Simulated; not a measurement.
An input for the program (SnS2 (1T monolayer)):

```yaml
crystal:
  lattice:
    - [3.6861279921, 0.0, 0.0]
    - [-1.8430639961, 3.1922804827, 0.0]
    - [0.0, 0.0, 29.1]
  atoms:
    - { symbol: Sn, position: [0.0, 0.0, 0.5] }
    - { symbol: S, position: [0.3333333333, 0.6666666667, 0.5509668944] }
    - { symbol: S, position: [0.6666666667, 0.3333333333, 0.4490331056] }
  periodic: [true, true, false]
kpoints:
  mp_grid: { grid: [6, 6, 1] }
  band_path:
    path:
      - [0.0, 0.0, 0.0]
      - [0.5, 0.0, 0.0]
      - [0.3333333333, 0.3333333333, 0.0]
      - [0.15, 0.0, 0.0]
    npoints: 1
hamiltonian:
  xc: hse06
  pseudopotentials: { kind: paw, paw: { folder: soft_1 } }
scf:
  occupations: { method: fixed }
  n_extra_bands: 5
output:
  eigenvalues: true
```

```sh
dft run input.yaml --threads 8 --pin off --max-ram 17510MiB --backend cpu --events-out ev --progress --plain --runs-dir out
```

Q: Estimate wall time and host memory on 8 threads of Arm Neoverse V2, shared host.

It took 21 s; on shared hardware allow 11 s to 42 s. Peak host memory was 4.3 GiB. The sizes that set the cost: 6697 plane waves a state, 7 irreducible k points and 13 SCF cycles.

Exact exchange couples every pair of k points and filled bands, so it costs far more than a semilocal run.

[Paths, hosts, dates, memory and timing lines, banners, echoed tables and standing remarks are left out of the program output.]

[Logs are printed without paths, hosts, clocks, repeated set-up lines and the standing remarks that a program may print on its own settings, such as how far it seeks lower states.]

[Runs of the session that timed out or met a known fault of the program may be left out.]

[Cells called generated may have been cut or substituted from an entry of the Crystallography Open Database or the Materials Project.]

[Hosts, paths, dates, database ids (printed as entryN), source tags and the programs' standing remarks are cut or masked in the printed files.]
